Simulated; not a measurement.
# Offsets and T(E) for GaN/AlN

Aim: the band alignment of GaN/AlN and what a thin layer of the second crystal passes. The lead is GaN zinc blende(001) and the layer set into it AlN zinc blende(001), on a common net of side 3.217 Å (+0.0 % and +3.4 % against typed lattice constants near PBE's). Layer spacings come from each crystal relaxed along the normal on that net, and the joins take bond lengths estimated from both crystals. The first steps treat the bulk crystals alone. PBEsol has lattice constants of its own, so the true strain differs. A measured valence offset exists (0.60 eV, GaN higher) and is compared at the end.

Method: PBEsol DFT, plane waves, PAW files, in the first sound run; inputs show where later runs differ.

## Step 1: Starting point

It takes space group F-43m (No. 216, cubic). The conventional cell has a = 4.550 Å, b = 4.550 Å, c = 4.550 Å, α = 90.00°, β = 90.00°, γ = 90.00°. Ga has 4 N at 1.97 Å nearest. N has 4 Ga at 1.97 Å nearest. Farther neighbours and most contacts between anions are not listed.

## Step 2: Relaxing along the normal, strain -0.0001, crystal GaN zinc blende(001)

The crystal is held to the common net and relaxed along the normal.

Contents of input.yaml:

```yaml
crystal:
  lattice:
    - [3.217, 0.0, 0.0]
    - [0.0, 3.217, 0.0]
    - [0.0, 0.0, 4.5503324789]
  atoms:
    - { symbol: Ga, position: [0.0, 0.0, 0.0] }
    - { symbol: "N", position: [0.5, 0.0, 0.25] }
    - { symbol: Ga, position: [0.5, 0.5, 0.5] }
    - { symbol: "N", position: [0.0, 0.5, 0.75] }
kpoints:
  mp_grid: { grid: [8, 8, 6] }
scf:
  occupations: { method: fixed }
  max_iter: 120
hamiltonian:
  xc: pbesol
output: {}
relax:
  f_tol: 0.01
  max_steps: 40
  cell: { fix: [a, b, angles] }
```

Started as:

```bash
dft run input.yaml --threads 4 --pin off --max-ram 10240MiB --backend cpu --events-out ev --progress --plain --runs-dir out
```

Numbers of over 12 decimals in the logs are rounded to 6 here.

The program printed:

```text
Engine: dft, aarch64-unknown-linux-gnu
Pseudopotentials: kind: paw
Pseudopotential: Ga, paw, valence charge 13, recommended cutoff 420 eV (normal), Ga.paw
Pseudopotential: N, paw, valence charge 5, recommended cutoff 420 eV (normal), N.paw
Functional definition: PBEsol
  exchange = pbesol_x
  correlation = pbesol_c
Crystal: 4 atoms, lattice volume = 47.092 Å³
Basis set: ecut = 420 eV, 919 PW (Γ), exchange–correlation on 48×48×64 points (8 copies of the dense FFT grid, shifted against one another)
Bands: 22, of which v1, the nominal top of the filled ones, is band 18 counted from 1 (17 counted from 0)
Symmetry: 16 space group operations
Space group: I-4m2 (ITA 119), of the structure as read, at distance tolerance 3.6e-5 Å
k-points: 60 of 384 (time reversal used)
Non-local potential: Ga, projectors of the file, l = 0: 2, l = 1: 2, l = 2: 3, l = 3: 1
Non-local potential: N, projectors of the file, l = 0: 2, l = 1: 2, l = 2: 1
PAW form: soft (Blöchl's): semilocal exchange-correlation on the pseudo side does not see the compensation charge
PAW frozen core: Ga, regenerated for the run's functional, and the local potential with it (the file was generated under x = pbe(κ = 0.804, μ = 0.219515), c = pbe(β = 0.066725))
PAW frozen core: N, regenerated for the run's functional, and the local potential with it (the file was generated under x = pbe(κ = 0.804, μ = 0.219515), c = pbe(β = 0.066725))
PAW one-centre angular grid: Ga, 590 points (default); XC on 64 Gauss nodes
PAW one-centre angular grid: N, 110 points (default); XC on 64 Gauss nodes
Initial density: superposition of atomic densities (neutral atoms: chi_scale 0, normalization atom), corrected by the library's trained network
Initial wavefunctions: pseudopotential atomic-orbital guess
Functional: x = pbesol(κ = 0.804, μ = 0.123457), c = pbesol(β = 0.046)
SCF iter   1: F=—  HF=-8245.659283 eV  |F-HF|=—  |Δ(HF+E_count)|=         —  Δρ=1.24e-2  dr2=7.19e-2  ethr=1.77e-3  ⟨swp⟩=4.3  Hψ=4572  notcnv=0  defer=82
preconditioner: auto → none  [insulator: Δε(μ)=1.388 eV  Ē_g=16.211 eV  n_scr=14 (ndim 8)  ℏωp=32.5 eV  f_vac=0.002  ε∞_Penn≈5.0]
SCF iter   2: F=—  HF=-8245.643422 eV  |F-HF|=—  |Δ(HF+E_count)|=   1.59e-2  Δρ=5.81e-3  dr2=1.46e-2  ethr=2.00e-4  ⟨swp⟩=2.1  Hψ=2350  notcnv=0  defer=120
SCF iter   3: F=—  HF=-8245.639226 eV  |F-HF|=—  |Δ(HF+E_count)|=   4.20e-3  Δρ=5.88e-4  dr2=1.03e-4  ethr=4.05e-5  ⟨swp⟩=2.0  Hψ=1844  notcnv=0  defer=120
SCF iter   4: F=—  HF=-8245.639228 eV  |F-HF|=—  |Δ(HF+E_count)|=   2.10e-6  Δρ=3.07e-4  dr2=1.99e-5  ethr=2.86e-7  ⟨swp⟩=2.5  Hψ=2337  notcnv=0  defer=45
SCF iter   5: F=—  HF=-8245.639270 eV  |F-HF|=—  |Δ(HF+E_count)|=   4.22e-5  Δρ=3.93e-5  dr2=2.46e-7  ethr=5.53e-8  ⟨swp⟩=2.1  Hψ=2411  notcnv=0
SCF iter   6: F=-8245.639271 eV  HF=-8245.639271 eV  |F-HF|=4.24e-9  |Δ(HF+E_count)|=   3.38e-7  Δρ=3.90e-6  dr2=2.86e-9  ethr=2.78e-10  ⟨swp⟩=4.0  Hψ=4776  notcnv=0
SCF 1 converged in 6 iterations: F = -8245.639271 eV  dr2 = 2.86e-9
  greatest PAW one-centre occupation: 0.995 electrons in one spin orbital (limit 2), on the Ga atom at site 2 (counted from 0), in its partial waves of l = 2
relax step   1: F+E_penalty+E_count = -8245.63927079 eV  Δ(F+E_penalty+E_count) = +0.000e0 eV  max|allowed force component| = 6.418e-17 eV/Å  Δτ_max = 0.0000 Å  P = -5.992 GPa  Ω = 47.092 Å³  fix = [a, b, alpha, beta, gamma]  reactions: a -5.980, b -5.980 GPa  (6 SCF iters, dr2 threshold 1.00e-7 eV, accepted)
Crystal: 4 atoms, lattice volume = 46.361 Å³
Basis set: ecut = 420 eV, 911 PW (Γ), exchange–correlation on 48×48×64 points (8 copies of the dense FFT grid, shifted against one another)
Initial density: handed on by an earlier stage of this run
Initial wavefunctions: those handed on with the density
iter 1 solved again at ethr=1.25e-5 eV; its pass at ethr=3.10e-3 eV (dr2=4.49e-3 eV) is discarded
SCF iter   1: F=—  HF=-8245.661150 eV  |F-HF|=—  |Δ(HF+E_count)|=         —  Δρ=3.07e-3  dr2=4.67e-3  ethr=1.25e-5  ⟨swp⟩=1.9  Hψ=6978  notcnv=0  defer=60
automatic band count: iteration 1 solves 21 bands in place of 22: the levels show a gap, and the empty bands left out lie too high to hold charge; the band table lists the bands solved (type scf.n_extra_bands for more)
preconditioner: auto → none  [insulator: Δε(μ)=1.566 eV  Ē_g=15.829 eV  n_scr=14 (ndim 8)  ℏωp=32.7 eV  f_vac=0.000  ε∞_Penn≈5.3]
SCF iter   2: F=—  HF=-8245.660205 eV  |F-HF|=—  |Δ(HF+E_count)|=   9.45e-4  Δρ=1.66e-3  dr2=1.01e-3  ethr=1.25e-5  ⟨swp⟩=2.1  Hψ=2424  notcnv=0  defer=60
SCF iter   3: F=—  HF=-8245.659957 eV  |F-HF|=—  |Δ(HF+E_count)|=   2.48e-4  Δρ=4.73e-4  dr2=6.35e-5  ethr=2.81e-6  ⟨swp⟩=2.0  Hψ=1767  notcnv=0  defer=60
SCF iter   4: F=—  HF=-8245.660007 eV  |F-HF|=—  |Δ(HF+E_count)|=   4.97e-5  Δρ=1.22e-4  dr2=4.06e-6  ethr=1.76e-7  ⟨swp⟩=2.4  Hψ=2435  notcnv=0
SCF iter   5: F=-8245.660005 eV  HF=-8245.660005 eV  |F-HF|=4.32e-8  |Δ(HF+E_count)|=   2.33e-6  Δρ=2.85e-5  dr2=1.44e-7  ethr=1.11e-9  ⟨swp⟩=5.0  Hψ=5662  notcnv=0
SCF 2 converged in 5 iterations: F = -8245.660005 eV  dr2 = 1.44e-7
relax step   2: F+E_penalty+E_count = -8245.66000469 eV  Δ(F+E_penalty+E_count) = -2.073e-2 eV  max|allowed force component| = 7.112e-17 eV/Å  Δτ_max = 0.0000 Å  P = -3.327 GPa  Ω = 46.361 Å³  energy of the carried Pulay correction = +2.314e-3 eV  fix = [a, b, alpha, beta, gamma]  reactions: a -3.967, b -3.967 GPa  (5 SCF iters, dr2 threshold 4.00e-7 eV, accepted)
Crystal: 4 atoms, lattice volume = 45.984 Å³
Basis set: ecut = 420 eV, 903 PW (Γ), exchange–correlation on 48×48×64 points (8 copies of the dense FFT grid, shifted against one another)
iter 1 solved again at ethr=3.32e-6 eV; its pass at ethr=3.10e-3 eV (dr2=1.20e-3 eV) is discarded
SCF iter   1: F=—  HF=-8245.663867 eV  |F-HF|=—  |Δ(HF+E_count)|=         —  Δρ=1.61e-3  dr2=1.27e-3  ethr=3.32e-6  ⟨swp⟩=2.0  Hψ=6109  notcnv=0  defer=60
automatic band count: iteration 1 solves 21 bands in place of 22: the levels show a gap, and the empty bands left out lie too high to hold charge; the band table lists the bands solved (type scf.n_extra_bands for more)
preconditioner: auto → none  [insulator: Δε(μ)=1.579 eV  Ē_g=15.879 eV  n_scr=14 (ndim 8)  ℏωp=32.9 eV  f_vac=0.000  ε∞_Penn≈5.3]
SCF iter   2: F=—  HF=-8245.663611 eV  |F-HF|=—  |Δ(HF+E_count)|=   2.56e-4  Δρ=8.63e-4  dr2=2.68e-4  ethr=3.32e-6  ⟨swp⟩=2.0  Hψ=2451  notcnv=0  defer=60
SCF iter   3: F=—  HF=-8245.663585 eV  |F-HF|=—  |Δ(HF+E_count)|=   2.66e-5  Δρ=2.52e-4  dr2=1.73e-5  ethr=7.44e-7  ⟨swp⟩=2.0  Hψ=1706  notcnv=0  defer=18
SCF iter   4: F=—  HF=-8245.663589 eV  |F-HF|=—  |Δ(HF+E_count)|=   4.51e-6  Δρ=6.51e-5  dr2=1.15e-6  ethr=4.81e-8  ⟨swp⟩=2.2  Hψ=2315  notcnv=0  defer=14
SCF iter   5: F=-8245.663588 eV  HF=-8245.663588 eV  |F-HF|=8.83e-9  |Δ(HF+E_count)|=   7.11e-7  Δρ=1.48e-5  dr2=3.92e-8  ethr=1.11e-9  ⟨swp⟩=4.9  Hψ=5601  notcnv=0
SCF 3 converged in 5 iterations: F = -8245.663588 eV  dr2 = 3.92e-8
relax step   3: F+E_penalty+E_count = -8245.66358838 eV  Δ(F+E_penalty+E_count) = -3.584e-3 eV  max|allowed force component| = 3.123e-17 eV/Å  Δτ_max = 0.0000 Å  P = -1.879 GPa  Ω = 45.984 Å³  energy of the carried Pulay correction = +3.520e-3 eV  fix = [a, b, alpha, beta, gamma]  reactions: a -2.834, b -2.834 GPa  (5 SCF iters, dr2 threshold 4.00e-7 eV, accepted)
[...]
relax step   4: F+E_penalty+E_count = -8245.66063853 eV  Δ(F+E_penalty+E_count) = +2.950e-3 eV  max|allowed force component| = 2.776e-17 eV/Å  Δτ_max = 0.0000 Å  P = -1.971 GPa  Ω = 45.984 Å³  fix = [a, b, alpha, beta, gamma]  reactions: a -2.895, b -2.895 GPa  stress off target by 1.24e-1 GPa on what of the cell is left free  SCF on the basis re-selected at this cell (its energy is not comparable with the rows above)  (6 SCF iters)
[...]
relax step   5: F+E_penalty+E_count = -8245.66072040 eV  Δ(F+E_penalty+E_count) = -8.187e-5 eV  max|allowed force component| = 7.112e-17 eV/Å  Δτ_max = 0.0000 Å  P = -1.883 GPa  Ω = 45.962 Å³  energy of the carried Pulay correction = +7.328e-5 eV  fix = [a, b, alpha, beta, gamma]  reactions: a -2.826, b -2.826 GPa  (4 SCF iters, dr2 threshold 3.82e-8 eV, accepted)
iter 1 solved again at ethr=2.27e-8 eV; its pass at ethr=3.10e-3 eV (dr2=8.18e-6 eV) is discarded
SCF iter   1: F=—  HF=-8245.660619 eV  |F-HF|=—  |Δ(HF+E_count)|=         —  Δρ=6.08e-6  dr2=5.50e-9  ethr=2.27e-8  ⟨swp⟩=3.1  Hψ=8520  notcnv=0  defer=116
preconditioner: auto → none  [insulator: Δε(μ)=1.566 eV  Ē_g=16.400 eV  n_scr=14 (ndim 8)  ℏωp=32.9 eV  f_vac=0.000  ε∞_Penn≈5.0]
SCF iter   2: F=—  HF=-8245.660624 eV  |F-HF|=—  |Δ(HF+E_count)|=   4.94e-6  Δρ=3.28e-6  dr2=2.48e-9  ethr=1.53e-11  ⟨swp⟩=2.0  Hψ=2400  notcnv=0  defer=42
SCF iter   3: F=—  HF=-8245.660624 eV  |F-HF|=—  |Δ(HF+E_count)|=  1.00e-10  Δρ=1.68e-6  dr2=3.18e-10  ethr=6.89e-12  ⟨swp⟩=2.0  Hψ=2286  notcnv=0  defer=42
SCF iter   4: F=—  HF=-8245.660624 eV  |F-HF|=—  |Δ(HF+E_count)|=  4.17e-10  Δρ=5.56e-7  dr2=7.14e-11  ethr=1.00e-12  ⟨swp⟩=2.0  Hψ=1681  notcnv=0  defer=42
SCF iter   5: F=-8245.660624 eV  HF=-8245.660624 eV  |F-HF|=1.82e-12  |Δ(HF+E_count)|=  3.64e-11  Δρ=9.27e-8  dr2=9.88e-13  ethr=1.00e-12  ⟨swp⟩=4.0  Hψ=4731  notcnv=0
SCF 6 converged in 5 iterations: F = -8245.660624 eV  dr2 = 9.88e-13
relax step   6: F+E_penalty+E_count = -8245.66062424 eV  Δ(F+E_penalty+E_count) = +9.616e-5 eV  max|allowed force component| = 6.939e-17 eV/Å  Δτ_max = 0.0000 Å  P = -1.885 GPa  Ω = 45.962 Å³  fix = [a, b, alpha, beta, gamma]  reactions: a -2.826, b -2.826 GPa  stress off target by 1.86e-3 GPa on what of the cell is left free  SCF on the basis re-selected at this cell (its energy is not comparable with the rows above)  (5 SCF iters)
basis re-selected at this cell: Δ(F+E_penalty+E_count) = +9.616e-5 eV, ΔP = -0.001 GPa vs the last step (what re-selecting the basis moved, of the pressure what is left beyond the Pulay correction that the steps carried, after the strain that the cell walked since its last selection, with what the two solves' SCF thresholds leave and, on support functions, any second-order correction that the steps lacked; it is no m [...]
SCF converged after 5 iterations
Free energy (F): -8245.660624 eV
Harris-Foulkes:  -8245.660624 eV  (|F-HF|=1.82e-12)
Internal energy: -8245.660624 eV  (E = F + TS)
E sigma→0 (E₀):  -8245.660624 eV
Fermi energy:    9.519471 eV
--- Per-component energies (eV) ---
  E_band       = -18.394031
  E_kinetic    = 492.493944
  E_local      = -3905.846057  (includes V_loc(G=0)·N_el)
  E_nonlocal   = 950.798420
  E_hartree    = 1792.778930
  E_xc         = -255.085454
  E_vxc        = -267.334743  (∫ρ·V_xc dr)
  E_paw        = -4151.811711  (= ΣΔE_a)
  E_vpaw       = -874.063546  (= ΣTr[D̂ρ^β])
  E_aug_tail   = 0.000083  (compensation charges beyond the density's cutoff)
  E_ewald      = -3170.770933
  E_core_change = 1.782153  (= ΣΔE_core)
  E_smearing   = -0.000000  (= −TS)
  E_closure    = 0.000000  (closes the sum)
  Σ components = -8245.660624   (vs F -8245.660624, Δ=0.00e0)
--- Forces (eV/Å), atoms counted from 1 ---
  atom   1  Ga    -0.00000000    -0.00000000    -0.00000000
  atom   2  N      0.00000000     0.00000000     0.00000000
  atom   3  Ga    -0.00000000    -0.00000000    -0.00000000
  atom   4  N      0.00000000     0.00000000     0.00000000
  max |Σ_I F_I| component: 1.11e-16 eV/Å
--- Stress (GPa, compression-positive) ---
       -2.826270       0.000000      -0.000000
        0.000000      -2.826270       0.000000
       -0.000000       0.000000      -0.001856
  P = ⅓ Tr σ = -1.8848 GPa (-18.848 kbar)
--- Relaxed structure (4 steps of the walk, 4 accepted, 2 SCFs on fresh bases) ---
  F+E_penalty+E_count = -8245.66062424 eV   max|allowed force component| = 6.939e-17 eV/Å   (the final SCF, on the basis selected at the relaxed cell)
  cell:  # Å, volume = 45.9616 Å³
    - [3.217, 0.0, 0]
    - [0.0, 3.217, 0]
    - [0, 0, 4.441123]
  atoms:
    - { symbol: Ga, position: [0, 0, 0] }
    - { symbol: N, position: [0.500000, 0, 0.250000] }
    - { symbol: Ga, position: [0.500000, 0.500000, 0.500000] }
    - { symbol: N, position: [0, 0.500000, 0.750000] }
```

Run time: 6.3 s. Hardware: 4 threads of Arm Neoverse V2, shared host; peak memory 0.38 GiB.

Relaxation path:

| step | energy less that of the first step (eV) | largest force component (eV/Å) | pressure (GPa) | volume (Å³) |
| --- | --- | --- | --- | --- |
| 1 | 0.0000 | 0.0000 | -5.99 | 47.09 |
| 2 | -0.0207 | 0.0000 | -3.33 | 46.36 |
| 3 | -0.0243 | 0.0000 | -1.88 | 45.98 |
| 4* | -0.0214 | 0.0000 | -1.97 | 45.98 |
| 5 | -0.0214 | 0.0000 | -1.88 | 45.96 |
| 6* | -0.0214 | 0.0000 | -1.88 | 45.96 |

Relaxation steps marked * repeat the geometry before them on a plane-wave basis chosen anew for their cell, so energy and pressure can jump there.

Forces are held to the 16 operations that the run works with; a distortion that breaks them can't arise in this run.

| cell as run | before | after | change |
| --- | --- | --- | --- |
| a (Å) | 3.217 | 3.217 | +0.0 % |
| b (Å) | 3.217 | 3.217 | +0.0 % |
| c (Å) | 4.550 | 4.441 | -2.4 % |
| volume (Å³/atom) | 11.77 | 11.49 | -2.4 % |

Final coordinates:

```xyz
4
Lattice="3.2170 0.0000 0.0000 0.0000 3.2170 0.0000 0.0000 0.0000 4.4411" Properties=species:S:1:pos:R:3 pbc="T T T"
Ga    0.0000    0.0000    0.0000
N     1.6085    0.0000    1.1103
Ga    1.6085    1.6085    2.2206
N     0.0000    1.6085    3.3308
```

Numbers from this step:

```yaml
free_energy: -8245.6606 eV
fermi_energy: 9.519 eV
pressure: -1.885 GPa
```

## Step 3: Band edges, strain -0.0001, crystal GaN zinc blende(001)

The band edges of this cell are searched, off the mesh as well.

input.yaml, as its differences from that of step 2:

```diff
@@ -4,3 +4,3 @@
     - [0.0, 3.217, 0.0]
-    - [0.0, 0.0, 4.5503324789]
+    - [0.0, 0.0, 4.4411225673]
   atoms:
@@ -12,2 +12,3 @@
   mp_grid: { grid: [8, 8, 6] }
+  band_path: { path: [VBM, CBM], npoints: 24 }
 scf:
@@ -17,6 +18,7 @@
   xc: pbesol
-output: {}
-relax:
-  f_tol: 0.01
-  max_steps: 40
-  cell: { fix: [a, b, angles] }
+output:
+  eigenvalues: true
+checkpoint:
+  write: GaN.run
+  compress: false
+  write_wavefunctions: false
```

The program printed:

```text
[...]
Crystal: 4 atoms, lattice volume = 45.962 Å³
Basis set: ecut = 420 eV, 903 PW (Γ)
Bands: 22, of which v1, the nominal top of the filled ones, is band 18 counted from 1 (17 counted from 0)
Symmetry: 16 space group operations
[...]
k-points: 60 of 384 (time reversal used)
[...]
SCF iter   1: F=—  HF=-8245.679845 eV  |F-HF|=—  |Δ(HF+E_count)|=         —  Δρ=1.23e-2  dr2=6.81e-2  ethr=1.77e-3  ⟨swp⟩=4.3  Hψ=4620  notcnv=0  defer=81
[...]
SCF iter   6: F=-8245.660622 eV  HF=-8245.660622 eV  |F-HF|=9.82e-11  |Δ(HF+E_count)|=   3.02e-7  Δρ=3.68e-6  dr2=2.77e-9  ethr=2.78e-10  ⟨swp⟩=4.3  Hψ=4252  notcnv=0
SCF 1 converged in 6 iterations: F = -8245.660622 eV  dr2 = 2.77e-9
[...]
NSCF: frozen V_eff on 40 k-points
[...]
SCF converged after 6 iterations
Free energy (F): -8245.660622 eV
[...]
Internal energy: -8245.660622 eV  (E = F + TS)
E sigma→0 (E₀):  -8245.660622 eV
Fermi energy:    9.519487 eV
[...]
--- Band table (eV; the first three rows and the last of 60) ---
  k-point 0: bands = [... 14 lower, 6.6098, 9.4123, 9.4123, 9.5195, 11.0853, 12.5720, 15.7237, 19.5856]
  k-point 1: bands = [... 14 lower, 6.7683, 8.6405, 9.1816, 9.1816, 12.0020, 12.8551, 15.8374, 18.9464]
  k-point 2: bands = [... 14 lower, 7.2163, 7.3504, 8.5931, 8.5931, 13.2763, 13.5586, 16.1070, 17.6710]
  k-point 59: bands = [... 14 lower, 5.7162, 5.7162, 5.7689, 5.7689, 15.6762, 15.6762, 17.7933, 17.7933]
```

Wall time 3.3 s (4 threads); peak memory 0.37 GiB.

Reading the cycles: dr2 is the Hartree energy of the density residual (eV), the measure of convergence; HF is the Harris–Foulkes estimate of the energy, which meets the free energy F at convergence.

This step gave:

* gap on the k-mesh: 1.566 eV
* gap on path: 1.565 eV, by band count; negative where bands overlap
* edge places on path: 0.001199, 0.007193 1/A along the path

Electronic bands along the path, in eV, zero at the Fermi level (highest filled level under fixed occupations); v1 is the highest filled band, c1 the lowest empty one:

| point | v4 | v3 | v2 | v1 | c1 | c2 | c3 |
| --- | --- | --- | --- | --- | --- | --- | --- |
| VBM | -2.91 | -0.11 | -0.11 | 0.00 | 1.57 | 3.05 | 6.20 |
| halfway | -2.91 | -0.11 | -0.11 | 0.00 | 1.57 | 3.05 | 6.20 |
| CBM | -2.91 | -0.11 | -0.11 | 0.00 | 1.57 | 3.05 | 6.20 |

The electronic bands as a text plot (rows in eV; labels by their first letter):

```
    5.9 |++++++++++++++++++++++++++++++++++++++++++++++++++++++++
    5.4 |
    4.9 |
    4.4 |
    3.9 |
    3.4 |
    2.9 |++++++++++++++++++++++++++++++++++++++++++++++++++++++++
    2.4 |
    1.9 |
    1.4 |++++++++++++++++++++++++++++++++++++++++++++++++++++++++
    0.8 |
    0.3 |
   -0.2 |********************************************************
   -0.7 |
   -1.2 |
   -1.7 |
   -2.2 |
   -2.7 |********************************************************
   -3.2 |
   -3.8 |
   -4.3 |
   -4.8 |
   -5.3 |
   -5.8 |********************************************************
         V                                                      C
```

The searched edges give 1.57 eV, as on the mesh.

(Part 1 of 5 ends here.)

[Logs are printed without paths, hosts, clocks, repeated set-up lines and the standing remarks that a program may print on its own settings, such as how far it seeks lower states.]

[Hosts, paths, dates, database ids (printed as entryN), source tags and the programs' standing remarks are cut or masked in the printed files.]
